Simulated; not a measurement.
**5-layer 1T-SbTeI (AA) in a perpendicular field**

Aim: how the 5-layer 1T-SbTeI (AA) screens a field along its normal, and what the field does to its bands. A positive field points along +c.

Program: an electronic-structure code. Level of theory: plane-wave DFT, PBE-D3(BJ), built-in PAW. Results are calculated unless marked as measured.

Report form: the programs' logs are mostly left out.

## (1) The structure

The cell holds 15 atoms: 5 I, 5 Sb and 5 Te. Cell: a = 4.277 Å, b = 4.277 Å, c = 88.637 Å, α = 90.0°, β = 90.0°, γ = 120.0°. Regions: layer 1: 1T-SbTeI, 3 atoms (1 I, 1 Sb and 1 Te); layer 2: 1T-SbTeI, 3 atoms (1 I, 1 Sb and 1 Te); layer 3: 1T-SbTeI, 3 atoms (1 I, 1 Sb and 1 Te); layer 4: 1T-SbTeI, 3 atoms (1 I, 1 Sb and 1 Te); layer 5: 1T-SbTeI, 3 atoms (1 I, 1 Sb and 1 Te). Vacuum lies along c.

Coordinates:

```cif
data_structure
_symmetry_space_group_name_H-M 'P 1'
_symmetry_Int_Tables_number 1
_cell_length_a 4.2772
_cell_length_b 4.2772
_cell_length_c 88.6372
_cell_angle_alpha 90.000
_cell_angle_beta 90.000
_cell_angle_gamma 120.000
_cell_volume 1404.35
loop_
_atom_site_label
_atom_site_type_symbol
_atom_site_fract_x
_atom_site_fract_y
_atom_site_fract_z
_atom_site_occupancy
I1 I 0.66667 0.33333 0.33733 1
Sb2 Sb 0.00000 0.00000 0.35574 1
Te3 Te 0.33333 0.66667 0.37261 1
I4 I 0.66667 0.33333 0.40984 1
Sb5 Sb 0.00000 0.00000 0.42826 1
Te6 Te 0.33333 0.66667 0.44513 1
I7 I 0.66667 0.33333 0.48236 1
Sb8 Sb 0.00000 0.00000 0.50077 1
Te9 Te 0.33333 0.66667 0.51764 1
I10 I 0.66667 0.33333 0.55487 1
Sb11 Sb 0.00000 0.00000 0.57329 1
Te12 Te 0.33333 0.66667 0.59016 1
I13 I 0.66667 0.33333 0.62739 1
Sb14 Sb 0.00000 0.00000 0.64580 1
Te15 Te 0.33333 0.66667 0.66267 1
```

## (2) Relaxation

The starting cell is a guess, so the in-plane lattice and the atoms are relaxed first, with the slab cut off from its images along the normal.

File input.yaml:

```yaml
crystal:
  lattice:
    - [4.27725, 0.0, 0.0]
    - [-2.138625, 3.7042071583, 0.0]
    - [0.0, 0.0, 88.6371527764]
  atoms:
    - { symbol: I, position: [0.6666666667, 0.3333333333, 0.33733033] }
    - { symbol: Sb, position: [0.0, 0.0, 0.3557437685] }
    - { symbol: Te, position: [0.3333333333, 0.6666666667, 0.3726138478] }
    - { symbol: I, position: [0.6666666667, 0.3333333333, 0.4098442856] }
    - { symbol: Sb, position: [0.0, 0.0, 0.428257724] }
    - { symbol: Te, position: [0.3333333333, 0.6666666667, 0.4451278034] }
    - { symbol: I, position: [0.6666666667, 0.3333333333, 0.4823582411] }
    - { symbol: Sb, position: [0.0, 0.0, 0.5007716796] }
    - { symbol: Te, position: [0.3333333333, 0.6666666667, 0.5176417589] }
    - { symbol: I, position: [0.6666666667, 0.3333333333, 0.5548721966] }
    - { symbol: Sb, position: [0.0, 0.0, 0.5732856351] }
    - { symbol: Te, position: [0.3333333333, 0.6666666667, 0.5901557144] }
    - { symbol: I, position: [0.6666666667, 0.3333333333, 0.6273861522] }
    - { symbol: Sb, position: [0.0, 0.0, 0.6457995907] }
    - { symbol: Te, position: [0.3333333333, 0.6666666667, 0.66266967] }
  periodic: [true, true, false]
kpoints:
  mp_grid: { grid: [12, 12, 1] }
hamiltonian:
  xc: pbe
  dispersion: d3bj
scf:
  occupations: { method: fermi_dirac, width: 0.05 }
  convergence: { dr2_threshold: 1.0e-09 }
relax:
  f_tol: 0.004
  max_steps: 90
  cell: {}
output:
  write_potential: true
  write_density: true
  volumetric_format: npy
```

Command:

```console
$ dft run input.yaml --threads 4 --pin off --max-ram 12288MiB --backend cpu --events-out ev --progress --plain --runs-dir out
```

It took 32 min on 4 threads of Arm Neoverse V2, shared host; peak memory 5.6 GiB; 2.1 h of CPU time.

Relaxation path:

| step | energy less that of the first step (eV) | largest force component (eV/Å) | volume (Å³) |
| --- | --- | --- | --- |
| 1 | 0.0000 | 2.0228 | 1404.35 |
| 2 | -2.1778 | 0.6380 | 1435.17 |
| 3 | -2.4102 | 0.2059 | 1414.53 |
| 4 | -2.4645 | 0.0444 | 1402.28 |
| 5 | -2.4956 | 0.0430 | 1392.53 |
| 6 | -2.5130 | 0.0246 | 1385.65 |
| 7 | -2.5167 | 0.0072 | 1382.69 |
| 8 | -2.5168 | 0.0021 | 1382.80 |
| 9* | -2.5156 | 0.0021 | 1382.80 |

Relaxation steps marked * repeat the geometry before them on a plane-wave basis chosen anew for their cell, so energy and pressure can jump there.

The run keeps the 6 symmetry operations that it works with, so distortions that break them were not tested.

| cell as run | before | after | change |
| --- | --- | --- | --- |
| a (Å) | 4.277 | 4.244 | -0.8 % |
| b (Å) | 4.277 | 4.244 | -0.8 % |

The atoms that moved most (Å, along periodic axes as changes of fractional coordinates times the final cell, across vacuum about the mean position):

| atom | dx | dy | dz | length |
| --- | --- | --- | --- | --- |
| I1 | 0.000 | 0.000 | -1.091 | 1.091 |
| Te15 | 0.000 | 0.000 | 1.015 | 1.015 |
| Sb14 | 0.000 | 0.000 | 0.822 | 0.822 |
| I4 | 0.000 | 0.000 | -0.714 | 0.714 |
| Sb2 | 0.000 | 0.000 | -0.676 | 0.676 |
| Te12 | 0.000 | 0.000 | 0.638 | 0.638 |
| Te3 | 0.000 | 0.000 | -0.475 | 0.475 |
| Sb11 | 0.000 | 0.000 | 0.443 | 0.443 |

This step gave:

| Item | Value |
| --- | --- |
| energy at zero smearing | -104895.8442 eV |

The lattice constant a goes from 4.277 to 4.244 Å.

## (3) Single point, field 0, start network

A sawtooth potential applies the field, turning back in the middle of the vacuum. With the dipole correction the typed value is the field outside the slab. The induced dipole is small, so the SCF threshold is tight.

The cell differs from the one that the last finished run ended in (c 88.637 → 48.943 Å).

File input.yaml:

```yaml
crystal:
  lattice:
    - [4.2443031134, 0.0, 0.0]
    - [-2.1221515567, 3.6756743176, 0.0]
    - [0.0, 0.0, 48.9429341642]
  atoms:
    - { symbol: I, position: [0.6666666667, 0.3333333333, 0.1838876266] }
    - { symbol: Sb, position: [0.0, 0.0, 0.2257089454] }
    - { symbol: Te, position: [0.3333333333, 0.6666666667, 0.2603767035] }
    - { symbol: I, position: [0.6666666667, 0.3333333333, 0.3229097634] }
    - { symbol: Sb, position: [0.0, 0.0, 0.3648852672] }
    - { symbol: Te, position: [0.3333333333, 0.6666666667, 0.3994283011] }
    - { symbol: I, position: [0.6666666667, 0.3333333333, 0.4617447413] }
    - { symbol: Sb, position: [0.0, 0.0, 0.5037324696] }
    - { symbol: Te, position: [0.3333333333, 0.6666666667, 0.5382553667] }
    - { symbol: I, position: [0.6666666667, 0.3333333333, 0.600591305] }
    - { symbol: Sb, position: [0.0, 0.0, 0.6425585756] }
    - { symbol: Te, position: [0.3333333333, 0.6666666667, 0.6770872891] }
    - { symbol: I, position: [0.6666666667, 0.3333333333, 0.7397275662] }
    - { symbol: Sb, position: [0.0, 0.0, 0.7816140859] }
    - { symbol: Te, position: [0.3333333333, 0.6666666667, 0.8161123734] }
kpoints:
  mp_grid: { grid: [12, 12, 1] }
  band_path:
    path: [[0, 0, 0], [0.5, 0, 0], [0.33333333, 0.33333333, 0], [0, 0, 0]]
    npoints: 16
hamiltonian:
  xc: pbe
  dispersion: d3bj
scf:
  occupations: { method: fermi_dirac, width: 0.02585 }
  convergence: { dr2_threshold: 1.0e-10 }
efield:
  axis: 3
  dipole_correction: true
  ramp_position: 0.97
  ramp_width: 0.06
  amplitude: 0
output:
  dos: { projected: true, e_range: [-6, 5] }
  bader: true
  write_potential: true
  write_density: true
  volumetric_format: npy
  elf: true
```

It took 4.9 min on 4 threads; peak memory 5.1 GiB.

This step gave:

```
energy at zero smearing        : -104895.8465 eV
work function, upper face      : 3.653 eV
work function, lower face      : 5.463 eV
dipole along the normal        : 0.1560 e·Å
step between the vacuum levels : -1.810 eV
```

Running mean over a fixed 2.6 Å (it still follows the layers) of the planar mean; the ramp of the sawtooth is left out. The electron's electrostatic potential energy less the Fermi level by z:

z (Å), electron's electrostatic potential energy less the Fermi level (eV) and a bar from the least value:
```
        4       5.46 ##############################
        6       5.42 ##############################
        8       2.39 #####################
       10      -2.01 #######
       12      -2.44 ######
       14       1.58 ##################
       16      -0.83 ###########
       18      -3.53 ###
       20       0.27 ##############
       22       0.36 ##############
       24      -3.30 ###
       26      -2.42 ######
       28       0.60 ###############
       30      -2.37 ######
       32      -3.92 #
       34       0.58 ###############
       36      -1.00 ##########
       38      -4.40 
       40      -1.87 ########
       42       2.89 ######################
       44       3.65 ########################
```

The density of states has structure finer than the step of the table below, so its rows give means over 0.2 eV, whole bins alone (the curve runs from -6 to 1.99 eV). Peaks (eV: height): -2.99: 19.3, -2.55: 22.8, -1.97: 18.9, -1.64: 19.9, -1.48: 19.0, 1.33: 20.3, 1.61: 19.0.

Density of states against energy, zero at the Fermi level; means over each step:

energy (eV), density of states (states/eV a cell) and a bar:
```
     -5.8        2.2 ##
     -5.6        3.1 ####
     -5.4        4.7 #######
     -5.2        5.6 #########
     -5.0        7.0 ############
     -4.8        9.8 #################
     -4.6        9.5 #################
     -4.4       12.9 #######################
     -4.2       12.8 #######################
     -4.0       12.5 #######################
     -3.8       12.9 #######################
     -3.6       13.0 ########################
     -3.4       14.7 ###########################
     -3.2       13.6 #########################
     -3.0       14.2 ##########################
     -2.8       15.2 ############################
     -2.6       14.2 ##########################
     -2.4       13.8 #########################
     -2.2       14.7 ###########################
     -2.0       14.8 ###########################
     -1.8       11.7 #####################
     -1.6       15.9 #############################
     -1.4       13.6 #########################
     -1.2        9.7 #################
     -1.0        8.2 ##############
     -0.8        6.0 ##########
     -0.6        4.3 ######
     -0.4        2.8 ###
     -0.2        1.4 #
      0.0        1.1 
      0.2        1.2 
      0.4        3.9 ######
      0.6        5.6 #########
      0.8        7.4 #############
      1.0        9.2 ################
      1.2       13.6 #########################
      1.4       13.7 #########################
      1.6       16.2 ##############################
      1.8       14.2 ##########################
```

Projected DOS per atom over height of the atomic layer and energy from the Fermi level. Layers: I Sb Te I Sb Te I Sb Te I Sb Te I Sb Te from below.

Ten even steps from '0' (0.00 states/eV) to '9' (2.47 states/eV), each cell a mean:
```
152174185154121
020163174184274
000020152174185
000000020152184
000000000010152
001000000000010
212001000000000
414213101000000
705413213101000
917816414313101
513614615414313
512514815715414
422513413715705
443422514523816
443433322413615
232432433423323
232332432433322
232222332432443
000232232332432
000000232232332
000000000222232
000000000000221
```
Columns: height of the atomic layer (Å) from 9 to 39.9 (not evenly spaced); rows upwards: energy from the Fermi level (eV) from -5.96 to 1.96.

Electronic bands along the path, in eV, zero at the Fermi level:

| point | band 117 | band 118 | band 119 | band 120 | band 121 | band 122 | band 123 | band 124 |
| --- | --- | --- | --- | --- | --- | --- | --- | --- |
| Γ | -0.89 | -0.89 | -0.67 | -0.21 | -0.04 | 0.34 | 0.36 | 0.36 |
| halfway | -1.22 | -0.99 | -0.86 | -0.42 | 0.31 | 0.82 | 0.99 | 1.19 |
| M | -1.63 | -1.45 | -1.21 | -0.93 | 0.36 | 0.83 | 1.02 | 1.21 |
| halfway | -1.57 | -1.37 | -1.05 | -0.73 | 0.84 | 1.00 | 1.18 | 1.44 |
| K | -1.53 | -1.46 | -1.15 | -0.65 | 0.70 | 1.28 | 1.28 | 1.65 |
| halfway | -1.19 | -1.00 | -0.68 | -0.28 | 0.55 | 0.82 | 1.09 | 1.29 |
| Γ | -0.89 | -0.89 | -0.67 | -0.21 | -0.04 | 0.34 | 0.36 | 0.36 |

Valence density in the ca plane at fractional y = 0.000, with atoms of Sb within 0.2 Å of it. It is the smooth field of the valence electrons, not physical close to the nuclei.

Values in units of 1e0 e/Å³, 6 rows by 16 columns, each cell a mean:
```
0.0 0.0 0.0 0.0 0.0 0.1 1.0 5.9 0.4 0.0 0.0 0.0 0.1 2.1 5.0 0.2
0.0 0.0 0.0 0.0 0.1 0.1 0.2 0.4 0.2 0.1 0.0 0.1 0.1 0.2 0.4 0.2
0.0 0.0 0.0 0.0 0.1 0.3 0.1 0.1 0.2 0.2 0.1 0.2 0.3 0.1 0.1 0.2
0.0 0.0 0.0 0.0 0.1 0.2 0.1 0.1 0.2 0.2 0.1 0.2 0.2 0.1 0.1 0.2
0.0 0.0 0.0 0.0 0.0 0.1 0.3 0.7 0.2 0.1 0.0 0.1 0.1 0.4 0.7 0.2
0.0 0.0 0.0 0.0 0.0 0.1 1.5 9.5 0.4 0.0 0.0 0.0 0.1 3.2 8.0 0.2
```
Columns run along c (16.0 Å, from fractional 0.08 to 0.41 of the cell), rows up along a (4.2 Å). Atoms in or near the plane, at fractional coordinates: Sb at (0.23, 0.00), Sb at (0.36, 0.00).

ELF in the ca plane at fractional y = 0.000, with atoms of Sb within 0.2 Å of it. It is the smooth field of the valence electrons, not physical close to the nuclei.

Values, 6 rows by 16 columns, each cell a mean:
```
0.00 0.00 0.00 0.00 0.00 0.01 0.06 0.19 0.30 0.18 0.27 0.07 0.02 0.06 0.25 0.25
0.00 0.00 0.00 0.00 0.01 0.16 0.47 0.41 0.34 0.39 0.47 0.36 0.09 0.46 0.36 0.35
0.00 0.00 0.00 0.00 0.04 0.37 0.74 0.69 0.22 0.27 0.59 0.57 0.18 0.71 0.63 0.16
0.00 0.00 0.00 0.00 0.03 0.33 0.71 0.65 0.23 0.31 0.59 0.55 0.16 0.69 0.59 0.20
0.00 0.00 0.00 0.00 0.01 0.09 0.33 0.30 0.37 0.37 0.40 0.26 0.06 0.32 0.29 0.37
0.00 0.00 0.00 0.00 0.00 0.01 0.03 0.19 0.26 0.12 0.25 0.05 0.01 0.03 0.26 0.19
```
Columns run along c (16.0 Å, from fractional 0.04 to 0.37 of the cell), rows up along a (4.2 Å). Atoms in or near the plane, at fractional coordinates: Sb at (0.23, 0.00), Sb at (0.36, 0.00).

Electrostatic potential energy in the ca plane at fractional y = 0.000, with atoms of Sb within 0.2 Å of it. With pseudopotentials it is smooth inside the atoms' cores, unlike the true potential.

Values in eV, 6 rows by 16 columns, each cell a mean:
```
  9   9   9   9   9   7 -11 -23  -4   8   9   8   6 -16 -22   0
  9   9   9   9   8   6   2  -4   4   6   8   7   6   0  -3   4
  9   9   9   9   6   3   6   6   3   3   7   5   3   6   6   2
  9   9   9   9   7   4   6   5   4   4   8   5   4   6   5   3
  9   9   9   9   8   7  -1 -11   2   7   8   8   6  -4 -10   4
  9   9   9   9   9   7 -13 -23  -6   8   9   8   6 -18 -23  -1
```
Columns run along c (16.0 Å, from fractional 0.08 to 0.41 of the cell; values clipped at the 3rd and 97th percentile), rows up along a (4.2 Å). Atoms in or near the plane, at fractional coordinates: Sb at (0.23, 0.00), Sb at (0.36, 0.00).

The work function of the upper face is 3.65 eV.

## (4) Single point, field 0.05 V/Å

Changes to input.yaml since step 3:

```diff
@@ -37,6 +37,4 @@
   ramp_width: 0.06
-  amplitude: 0
+  amplitude: 0.05
 output:
-  dos: { projected: true, e_range: [-6, 5] }
-  bader: true
   write_potential: true
@@ -44,2 +42 @@
   volumetric_format: npy
-  elf: true
```

It took 5.4 min on 4 threads; peak memory 4.5 GiB.

The dipole is 0.298 e·Å, 0.142 e·Å from its value without field.

## (5) Atoms held, field -0.05 V/Å

Changes to input.yaml since step 4:

```diff
@@ -37,3 +37,3 @@
   ramp_width: 0.06
-  amplitude: 0.05
+  amplitude: -0.05
 output:
```

Wall time 5.5 min (4 threads); peak memory 4.5 GiB.

The dipole is 0.0136 e·Å, -0.142 e·Å from its value without field.

## (6) Atoms held, field 0.1 V/Å

Changes to input.yaml since step 5:

```diff
@@ -37,3 +37,3 @@
   ramp_width: 0.06
-  amplitude: -0.05
+  amplitude: 0.1
 output:
```

Run time: 5.1 min. Hardware: 4 threads; peak memory 4.5 GiB.

The dipole is 0.440 e·Å, 0.284 e·Å from its value without field, and the gap 0.037 eV.

## (7) Single point, field 0.2 V/Å

Changes to input.yaml since step 6:

```diff
@@ -37,3 +37,3 @@
   ramp_width: 0.06
-  amplitude: 0.1
+  amplitude: 0.2
 output:
```

Elapsed: 5.1 min, on 4 threads; peak memory 4.5 GiB.

The dipole is 0.721 e·Å, 0.565 e·Å from its value without field, and the gap 0.094 eV.

## (8) Atoms held, field 0.3 V/Å

Changes to input.yaml since step 7:

```diff
@@ -37,4 +37,6 @@
   ramp_width: 0.06
-  amplitude: 0.2
+  amplitude: 0.3
 output:
+  dos: { projected: true, e_range: [-6, 5] }
+  bader: true
   write_potential: true
@@ -42 +44,2 @@
   volumetric_format: npy
+  elf: true
```

Elapsed: 5.5 min, on 4 threads; peak memory 5.1 GiB.

The dipole is 0.998 e·Å, 0.842 e·Å from its value without field, and the gap 0.203 eV.

## (9) Response, atoms held

This step: plane-wave DFT, PBE-D3(BJ), built-in PAW; response to a field along the normal, atoms held.

The dipoles give the slope, and the difference of two potentials shows where the field is screened.

Numbers from this step:

| Quantity | Value |
| --- | --- |
| equivalent conductor thickness p/(ε₀AE) | 32.95 Å |
| distance between the outer atoms | 30.94 Å |

Dipole of the cell against applied field:

| applied field (V/Å) | dipole of the cell (e·Å) |
| --- | --- |
| -0.050 | 0.0136 |
| 0.000 | 0.156 |
| 0.050 | 0.298 |
| 0.100 | 0.440 |
| 0.200 | 0.721 |
| 0.300 | 0.998 |

Local field over the applied field, running mean. From the potentials at -0.05 and 0.05 V/Å; running mean over 2.5 Å. Local field over applied field against z:

| z (Å) | local field over applied field |
| --- | --- |
| 6 | 0.961 |
| 8 | 0.450 |
| 10 | 0.0346 |
| 12 | 0.0116 |
| 14 | 0.0399 |
| 16 | 0.0108 |
| 18 | 0.00153 |
| 20 | 0.0115 |
| 22 | 0.0140 |
| 24 | 0.00150 |
| 26 | 0.00415 |
| 28 | 0.0201 |
| 30 | 0.00380 |
| 32 | 0.00195 |
| 34 | 0.0320 |
| 36 | 0.0123 |
| 38 | -0.00516 |
| 40 | 0.137 |
| 42 | 0.768 |
| 44 | 0.993 |

(Part 1 of 2 ends here.)

[Logs are printed without paths, hosts, clocks, repeated set-up lines and the standing remarks that a program may print on its own settings, such as how far it seeks lower states.]

[Hosts, paths, dates, database ids (printed as entryN), source tags and the programs' standing remarks are cut or masked in the printed files.]

[Maps of the electrostatic potential energy from the program leave out the sawtooth potential of an applied field or a dipole correction, so their vacuum need not be flat; planar profiles and work functions include it.]

[The density of states shown here was stored with 400 of the rows of the run's finer table, so its peaks can read low, often by over a quarter, or be missed, and its means over a window can be off by a tenth or more.]
